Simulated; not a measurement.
# Simulated STM of Ni monolayer on Cu(100), started ferromagnetic, part 3 of 3

What would an STM show on Ni monolayer on Cu(100), started ferromagnetic at several biases?

Plane-wave DFT, PBE, built-in PAW (the session's first sound run).

So far, work function, upper face (eV): step 2 (relaxation) 4.89; step 3 (band densities for the images) 4.90.

## (4) Varying the input

Level of this step: plane-wave DFT, PBE, built-in PAW; Tersoff-Hamann images.

A run with a changed input: it repeats the earlier run that gave the images with kpoints.mp_grid.grid from [16, 16, 1] to [4, 4, 1]; its output block differs too.

Input file input.yaml:

```yaml
crystal:
  lattice:
    - [3.61, 0.0, 0.0]
    - [0.0, 3.61, 0.0]
    - [0.0, 0.0, 24.1543636364]
  atoms:
    - { symbol: Cu, position: [0.0, 0.0, 0.3519032887] }
    - { symbol: Cu, position: [0.5, 0.5, 0.3519032887] }
    - { symbol: Cu, position: [0.0, 0.5, 0.4266309871] }
    - { symbol: Cu, position: [0.5, 0.0, 0.4266309871] }
    - { symbol: Cu, position: [0.0, 0.0, 0.5024058664] }
    - { symbol: Cu, position: [0.5, 0.5, 0.5024058664] }
    - { symbol: Cu, position: [0.0, 0.5, 0.5785099751] }
    - { symbol: Cu, position: [0.5, 0.0, 0.5785099751] }
    - { symbol: Ni, position: [0.0, 0.0, 0.6500126375], spin: 3.0 }
    - { symbol: Ni, position: [0.5, 0.5, 0.6500126375], spin: 3.0 }
magnetization:
  spin_polarized: true
kpoints:
  mp_grid: { grid: [4, 4, 1] }
hamiltonian:
  xc: pbe
scf:
  occupations: { method: fermi_dirac, width: 0.05 }
  convergence: { dr2_threshold: 1.0e-09 }
  n_extra_bands: 22
efield:
  axis: 3
  dipole_correction: true
  ramp_position: 0.97
  ramp_width: 0.06
output:
  band_densities: [{ e_range: [-0.7, 0] }, { e_range: [0, 0.7] }]
  write_potential: true
  write_density: true
  volumetric_format: npy
```

Command:

```bash
$ dft run input.yaml --threads 4 --pin off --max-ram 6144MiB --backend cpu --events-out ev --progress --plain --runs-dir out
```

Numbers of over 12 decimals in the logs are rounded to 6 here.

What it wrote:

```text
[...]
Crystal: 10 atoms, lattice volume = 314.782 Å³
Basis set: ecut = 420 eV, 6145 PW (Γ)
Bands: 116, of which v1, the nominal top of the filled ones, is band 94 counted from 1 (93 counted from 0)
Symmetry: 16 space group operations
k-points: 6 of 16
[...]
Starting moments: Σ|m| = 6 μB on 2 of 10 sites
[...]
SCF iter   1: F=—  HF=-64682.497038 eV  |F-HF|=—  |Δ(HF+E_count)|=         —  Δρ=1.24e-1 (↑9.21e-2 ↓1.24e-1)  dr2=1.29e2  dr2_m=1.11e1  M=0.681 μB ∫|m|=0.792 μB  β_m=0.36  ethr=3.10e-3  p=0.000 e·Å  D=1.80e-6 V/Å  ΔV_dip=-0.00 eV  dr2_dipole=2.62e1  V_vac-E_F(+/−)=4.84/4.84 eV  ⟨swp⟩=7.9  Hψ=5977  notcnv=0  defer=26
[...]
SCF iter  26: F=-64677.463163 eV  HF=-64677.463163 eV  |F-HF|=5.82e-11  |Δ(HF+E_count)|=  1.82e-10  Δρ=1.91e-7 (↑4.99e-8 ↓1.91e-7)  dr2=3.64e-10  dr2_m=1.59e-11  M=1.755 μB ∫|m|=1.834 μB  ethr=1.00e-12  p=-0.019 e·Å  D=-1.06e-2 V/Å  ΔV_dip=0.26 eV  dr2_dipole=1.05e-10  V_vac-E_F(+/−)=4.89/4.64 eV  ⟨swp⟩=2.0  Hψ=3167  notcnv=0
SCF 1 converged in 26 iterations: F = -64677.463163 eV  dr2 = 3.64e-10
[...]
SCF converged after 26 iterations
Magnetization: 1.7547 μB (94.8773 up, 93.1227 down)
Absolute magnetization: 1.8373 μB (∫|ρ↑−ρ↓|, with the PAW one-centre terms)
[...]
Per-site moments (μB) at R_I (Å): [(0.028880, 1.052970), (0.028880, 1.052970), (0.032795, 1.052970), (0.032795, 1.052970), (0.024529, 1.052970), (0.024529, 1.052970), (0.046373, 1.030499), (0.046373, 1.030499), (0.683537, 1.030499), (0.683537, 1.030499)]
Free energy (F): -64677.463163 eV
[...]
Internal energy: -64677.374713 eV  (E = F + TS)
E sigma→0 (E₀):  -64677.418938 eV
Entropy (-TS):   -0.088449 eV (-8.845 meV/atom)
Fermi energy:    3.280914 eV
Dipole field:    D = -0.010637 V/Å  (p = -0.018504 e·Å, saw-weighted, corrected)
Work function:   Φ+ = 4.8932 eV   Φ− = 4.6363 eV
[...]
--- Band table (eV; the first three rows and the last of 12) ---
  k-point 0 ↑: bands = [... 90 lower, 2.6281, 2.6281, 2.6990, 3.2440, 3.4237, 4.7391, 5.7486, 5.7486, ... 18 higher]
  k-point 1 ↑: bands = [... 90 lower, 2.5583, 2.5601, 2.7000, 2.8429, 3.0814, 4.3071, 4.5925, 5.9529, ... 18 higher]
  k-point 2 ↑: bands = [... 90 lower, 2.3007, 2.3007, 2.4296, 2.4296, 3.0676, 3.0676, 4.7086, 4.7086, ... 18 higher]
  k-point 5 ↓: bands = [... 90 lower, 3.1733, 3.1733, 3.3200, 3.3200, 3.3998, 3.3998, 3.7217, 3.7217, ... 18 higher]
--- Band densities, each state counted as filled ---
  window                                       electrons  max residual (eV)  cut levels
  e_range: [-0.7, 0]                 3.125000 + 4.812500             2.7e-6           0
  e_range: [0, 0.7]                  0.437500 + 2.062500             5.4e-6           0
```

The job ended after 15 s (4 threads of Intel Xeon 6975P-C (Granite Rapids), shared host; peak memory 1.2 GiB; 54 s of CPU time).

```tsv
quantity	this run	earlier run	difference
work function, upper face (eV)	4.893	4.899	-0.0061
work function, lower face (eV)	4.636	4.529	0.11
dipole along the normal (e·Å)	-0.01850	-0.02666	0.0082
total moment (μB)	1.755	1.085	0.67
decay constant at -0.7 V (Å⁻¹)	1.244	1.239	0.0047
corrugation at -0.7 V, setpoint from 2.5 Å (Å)	0.2120	0.2426	-0.031
corrugation at -0.7 V, setpoint from 2.5 Å, polarised tip (Å)	0.1837	0.2359	-0.052
decay constant at +0.7 V (Å⁻¹)	1.115	1.113	0.0019
corrugation at +0.7 V, setpoint from 2.5 Å (Å)	0.03021	0.08932	-0.059
```

What moves beyond 0.01 in its unit (for the dipole 0.5 % and 5e-5 e·Å, for corrugations under 0.1 Å a tenth of their size): dipole along the normal (+0.00816 e·Å), total moment (+0.67 μB), work function, lower face (+0.107 eV), corrugation at +0.7 V, setpoint from 2.5 Å (-0.0591 Å) and corrugation at -0.7 V, setpoint from 2.5 Å, polarised tip (-0.0521 Å), among others.

The change shows in the results, which are not taken further.

## (5) The same run with other settings: efield.ramp_width = 0.04

Another changed input: it repeats the earlier run that gave the images with efield.ramp_width from 0.06 to 0.04; its output block differs too.

input.yaml, as its differences from that of step 4:

```diff
@@ -19,3 +19,3 @@
 kpoints:
-  mp_grid: { grid: [4, 4, 1] }
+  mp_grid: { grid: [16, 16, 1] }
 hamiltonian:
@@ -30,3 +30,3 @@
   ramp_position: 0.97
-  ramp_width: 0.06
+  ramp_width: 0.04
 output:
```

What it wrote:

```text
[...]
Crystal: 10 atoms, lattice volume = 314.782 Å³
Basis set: ecut = 420 eV, 6145 PW (Γ)
Bands: 116, of which v1, the nominal top of the filled ones, is band 94 counted from 1 (93 counted from 0)
Symmetry: 16 space group operations
k-points: 45 of 256
[...]
Starting moments: Σ|m| = 6 μB on 2 of 10 sites
[...]
SCF iter   1: F=—  HF=-64682.562122 eV  |F-HF|=—  |Δ(HF+E_count)|=         —  Δρ=1.23e-1 (↑9.30e-2 ↓1.23e-1)  dr2=1.29e2  dr2_m=1.14e1  M=0.508 μB ∫|m|=0.669 μB  β_m=0.34  ethr=3.10e-3  p=0.000 e·Å  D=2.21e-5 V/Å  ΔV_dip=-0.00 eV  dr2_dipole=2.67e1  V_vac-E_F(+/−)=4.83/4.83 eV  ⟨swp⟩=7.8  Hψ=44929  notcnv=0  defer=362
[...]
SCF iter  23: F=-64677.635504 eV  HF=-64677.635504 eV  |F-HF|=2.76e-10  |Δ(HF+E_count)|=  8.73e-11  Δρ=1.21e-7 (↑1.04e-7 ↓1.21e-7)  dr2=9.08e-11  dr2_m=3.96e-12  M=1.085 μB ∫|m|=1.257 μB  ethr=1.00e-12  p=-0.027 e·Å  D=-1.53e-2 V/Å  ΔV_dip=0.37 eV  dr2_dipole=1.04e-12  V_vac-E_F(+/−)=4.90/4.53 eV  ⟨swp⟩=12.5  Hψ=42635  notcnv=0
SCF 1 converged in 23 iterations: F = -64677.635504 eV  dr2 = 9.08e-11
[...]
SCF converged after 23 iterations
Magnetization: 1.0851 μB (94.5425 up, 93.4575 down)
Absolute magnetization: 1.2592 μB (∫|ρ↑−ρ↓|, with the PAW one-centre terms)
[...]
Per-site moments (μB) at R_I (Å): [(0.000757148, 1.052970), (0.000757148, 1.052970), (0.000923286, 1.052970), (0.000923286, 1.052970), (-0.00282231, 1.052970), (-0.00282231, 1.052970), (0.015001, 1.030499), (0.015001, 1.030499), (0.557173, 1.030499), (0.557173, 1.030499)]
Free energy (F): -64677.635504 eV
[...]
Internal energy: -64677.564253 eV  (E = F + TS)
E sigma→0 (E₀):  -64677.599878 eV
Entropy (-TS):   -0.071251 eV (-7.125 meV/atom)
Fermi energy:    3.346352 eV
Dipole field:    D = -0.015313 V/Å  (p = -0.026638 e·Å, saw-weighted, corrected)
Work function:   Φ+ = 4.8992 eV   Φ− = 4.5293 eV
[...]
--- Band table (eV; the first three rows and the last of 90) ---
  k-point 0 ↑: bands = [... 90 lower, 2.7672, 2.8157, 2.8506, 3.3755, 3.4588, 4.7784, 5.7361, 5.7361, ... 18 higher]
  k-point 1 ↑: bands = [... 90 lower, 2.7622, 2.8045, 2.8418, 3.3276, 3.5653, 4.8870, 5.4155, 5.8452, ... 18 higher]
  k-point 2 ↑: bands = [... 90 lower, 2.7476, 2.7726, 2.8152, 3.1987, 3.8317, 4.6795, 5.1809, 6.1504, ... 18 higher]
  k-point 44 ↓: bands = [... 90 lower, 3.1028, 3.1028, 3.3388, 3.3388, 3.3980, 3.3980, 3.7705, 3.7705, ... 18 higher]
--- Band densities, each state counted as filled ---
  window                                       electrons  max residual (eV)  cut levels
  e_range: [-0.7, 0]                 3.281250 + 4.886719             2.7e-6           0
  e_range: [0, 0.7]                  1.085938 + 2.089844             4.4e-4           0
```

Elapsed: 1.8 min, on 4 threads; peak memory 3.3 GiB; 6.8 min of CPU time.

This step gave:

```
dipole along the normal        : -0.02664 e·Å
step between the vacuum levels : 0.3699 eV
```

Tip height over the top atom over a1 and a2. Constant current at the density 8.467e-04 e/Å^3, sample bias -0.7 V.

Ten even steps from '_' (2.36 Å) to '@' (2.60 Å):
```
@@@@@@%%%%##++==--::..________..::--==++##%%%%@@@@
@@@@@@%%##**++==--::....____....::--==++**##%%@@@@
%%%%%%####**++==----::........::----==++**####%%%%
%%%%####****++====----::::::::----====++****####%%
####******++++========================++++******##
++++++++++++++++++++++++++++++++++++++++++++++++++
============++++++++************++++++++==========
--------====++++****############****++++====------
::::::----==++++**####%%%%%%%%####**++++==----::::
......::--==++**####%%%%@@@@%%%%####**++==--::....
____....::==++**##%%%%@@@@@@@@%%%%##**++==::....__
______..::==++**##%%@@@@@@@@@@@@%%##**++==::..____
______..::==++**##%%@@@@@@@@@@@@%%##**++==::..____
____....::==++**##%%%%@@@@@@@@%%%%##**++==::....__
......::--==++**####%%%%@@@@%%%%####**++==--::....
::::::----==++++**####%%%%%%%%####**++++==----::::
--------====++++****############****++++====------
============++++++++************++++++++==========
++++++++++++++++++++++++++++++++++++++++++++++++++
####******++++========================++++******##
%%%%####****++====----::::::::----====++****####%%
%%%%%%####**++==----::........::----==++**####%%%%
@@@@@@%%##**++==--::....____....::--==++**##%%@@@@
@@@@@@%%%%##++==--::..________..::--==++##%%%%@@@@
@@@@@@%%%%##++==--::..________..::--==++##%%%%@@@@
```
Columns: a1 from 0 to 0.96; rows upwards: a2 from 0 to 0.96.

Tip height over the top atom over a1 and a2. Constant current at the density 7.248e-04 e/Å^3, sample bias -0.7 V, tip polarisation 0.4 along the up spin.

Ten even steps from '0' (2.37 Å) to '9' (2.60 Å):
```
9998765432100001234567899
9998765432110011234567899
8887765432211112234567788
8777665433322223334566777
7666655444433334444556666
5555554445555555544455555
4444444555666666555444444
3333344566777777665443333
2222345567788887765543222
1112345677889988776543211
0011235678899998876532110
0001235678999999876532100
0001235678999999876532100
0011235678899998876532110
1112345677889988776543211
2222345567788887765543222
3333344566777777665443333
4444444555666666555444444
5555554445555555544455555
7666655444433334444556666
8777665433322223334566777
8887765432211112234567788
9998765432110011234567899
9998765432100001234567899
9998875432100001234578899
```
Columns: a1 from 0 to 0.96; rows upwards: a2 from 0 to 0.96.

Tip height over the top atom over a1 and a2. Constant current at the density 6.853e-04 e/Å^3, sample bias +0.7 V.

Values in Å, 12 rows by 16 columns, each cell a mean:
```
2.538 2.535 2.525 2.512 2.497 2.481 2.468 2.459 2.457 2.462 2.472 2.486 2.502 2.517 2.529 2.536
2.525 2.523 2.517 2.507 2.497 2.487 2.479 2.473 2.472 2.475 2.481 2.491 2.501 2.511 2.520 2.524
2.505 2.504 2.503 2.500 2.498 2.496 2.495 2.494 2.494 2.494 2.495 2.497 2.499 2.501 2.503 2.505
2.483 2.484 2.488 2.493 2.500 2.506 2.512 2.515 2.516 2.514 2.510 2.504 2.497 2.491 2.486 2.483
2.464 2.467 2.476 2.488 2.501 2.515 2.525 2.531 2.533 2.529 2.522 2.510 2.497 2.484 2.472 2.466
2.454 2.459 2.471 2.486 2.503 2.519 2.531 2.539 2.540 2.536 2.527 2.513 2.497 2.480 2.465 2.457
2.457 2.462 2.472 2.487 2.502 2.517 2.529 2.537 2.538 2.534 2.525 2.512 2.497 2.481 2.468 2.459
2.472 2.475 2.481 2.490 2.501 2.511 2.519 2.524 2.525 2.523 2.517 2.507 2.497 2.487 2.478 2.474
2.493 2.494 2.495 2.497 2.499 2.501 2.504 2.505 2.506 2.505 2.503 2.500 2.498 2.496 2.494 2.494
2.516 2.514 2.510 2.504 2.497 2.491 2.487 2.484 2.483 2.485 2.488 2.494 2.500 2.506 2.512 2.515
2.533 2.530 2.521 2.510 2.497 2.483 2.473 2.465 2.464 2.468 2.476 2.488 2.502 2.514 2.525 2.531
2.541 2.537 2.527 2.513 2.497 2.479 2.466 2.456 2.454 2.459 2.470 2.486 2.503 2.518 2.531 2.539
```
Columns: a1 from 0 to 0.96; rows upwards: a2 from 0 to 0.96.

Tip height over the top atom over a1 and a2. Constant current at the density 6.655e-04 e/Å^3, sample bias +0.7 V, tip polarisation 0.4 along the up spin.

Values in Å, 12 rows by 16 columns, each cell a mean:
```
2.536 2.533 2.524 2.512 2.497 2.482 2.470 2.462 2.459 2.464 2.473 2.487 2.502 2.516 2.528 2.534
2.524 2.522 2.516 2.507 2.497 2.487 2.480 2.475 2.474 2.477 2.482 2.491 2.501 2.510 2.519 2.523
2.505 2.504 2.503 2.500 2.498 2.496 2.495 2.494 2.494 2.494 2.495 2.497 2.499 2.501 2.503 2.505
2.484 2.485 2.489 2.494 2.500 2.506 2.511 2.514 2.515 2.513 2.510 2.504 2.498 2.492 2.487 2.484
2.466 2.469 2.478 2.489 2.501 2.514 2.524 2.530 2.531 2.528 2.521 2.510 2.497 2.485 2.474 2.468
2.457 2.461 2.472 2.487 2.503 2.518 2.530 2.537 2.539 2.535 2.526 2.512 2.497 2.482 2.467 2.459
2.460 2.464 2.474 2.487 2.502 2.517 2.528 2.535 2.537 2.533 2.524 2.511 2.497 2.483 2.470 2.462
2.474 2.476 2.482 2.491 2.501 2.511 2.518 2.523 2.524 2.522 2.516 2.507 2.497 2.488 2.479 2.475
2.494 2.494 2.495 2.497 2.499 2.501 2.503 2.505 2.505 2.505 2.503 2.501 2.498 2.496 2.495 2.494
2.515 2.513 2.509 2.504 2.498 2.492 2.488 2.485 2.484 2.485 2.489 2.494 2.500 2.506 2.511 2.514
2.531 2.528 2.520 2.510 2.497 2.484 2.474 2.467 2.466 2.470 2.477 2.489 2.502 2.514 2.524 2.530
2.539 2.535 2.526 2.513 2.497 2.481 2.468 2.458 2.456 2.461 2.472 2.487 2.502 2.517 2.530 2.537
```
Columns: a1 from 0 to 0.96; rows upwards: a2 from 0 to 0.96.

```tsv
quantity	this run	earlier run	difference
work function, upper face (eV)	4.899	4.899	-1.3e-4
work function, lower face (eV)	4.529	4.529	1.5e-4
dipole along the normal (e·Å)	-0.02664	-0.02666	2.2e-5
total moment (μB)	1.085	1.085	-3.3e-7
decay constant at -0.7 V (Å⁻¹)	1.239	1.239	-6.9e-6
corrugation at -0.7 V, setpoint from 2.5 Å (Å)	0.2426	0.2426	2.8e-7
corrugation at -0.7 V, setpoint from 2.5 Å, polarised tip (Å)	0.2359	0.2359	2.8e-7
decay constant at +0.7 V (Å⁻¹)	1.113	1.113	-9.1e-6
corrugation at +0.7 V, setpoint from 2.5 Å (Å)	0.08932	0.08932	-2.1e-8
```

Nothing in the table moves by 0.01 in its unit (for the dipole 0.5 % and 5e-5 e·Å).

## (6) Outcome

```
work function                                                         : 4.90 eV
filled states, sample bias -0.2 V, setpoint the mean density at 2.5 Å : corrugation 0.21 Å, highest over Ni
filled states, sample bias -0.2 V, setpoint the mean density at 4 Å   : corrugation 0.039 Å, highest over Ni
filled states, sample bias -0.7 V, setpoint the mean density at 2.5 Å : corrugation 0.24 Å, highest over Ni
filled states, sample bias -0.7 V, setpoint the mean density at 4 Å   : corrugation 0.043 Å, highest over Ni
filled states, sample bias -1.5 V, setpoint the mean density at 2.5 Å : corrugation 0.11 Å, highest over Ni
filled states, sample bias -1.5 V, setpoint the mean density at 4 Å   : corrugation 0.017 Å, highest over Ni
empty states, sample bias +0.2 V, setpoint the mean density at 2.5 Å  : corrugation 0.13 Å, highest over Ni
empty states, sample bias +0.2 V, setpoint the mean density at 4 Å    : corrugation 0.018 Å, highest over Ni
empty states, sample bias +0.7 V, setpoint the mean density at 2.5 Å  : corrugation 0.089 Å, highest over Ni
empty states, sample bias +0.7 V, setpoint the mean density at 4 Å    : corrugation 0.010 Å, highest over Ni
empty states, sample bias +1.5 V, setpoint the mean density at 2.5 Å  : corrugation 0.099 Å, highest over Ni
empty states, sample bias +1.5 V, setpoint the mean density at 4 Å    : corrugation 0.014 Å, highest over Ni
```

What this shows: The bright spots lie over Ni in the filled states and over Ni in the empty states, with corrugations from 0.010 to 0.24 Å. Between 3 and 5 Å the density falls as exp(−2κz) with κ from 1.07 to 1.27 Å⁻¹, so the current drops by a factor of 8.5 to 13 per ångström. A spin-polarised tip changes the corrugation; over all biases run the largest change is from 0.21 to 0.17 Å. The Tersoff-Hamann model takes an s-wave tip and leaves out forces between tip and sample. Images nearer than 3 Å are at the edge of what it can describe. The in-plane cell was held at the value typed in, not relaxed. The magnetic order is the one reached from the typed start; other orders were not compared.

[Logs are printed without paths, hosts, clocks, repeated set-up lines and the standing remarks that a program may print on its own settings, such as how far it seeks lower states.]

[Hosts, paths, dates, database ids (printed as entryN), source tags and the programs' standing remarks are cut or masked in the printed files.]
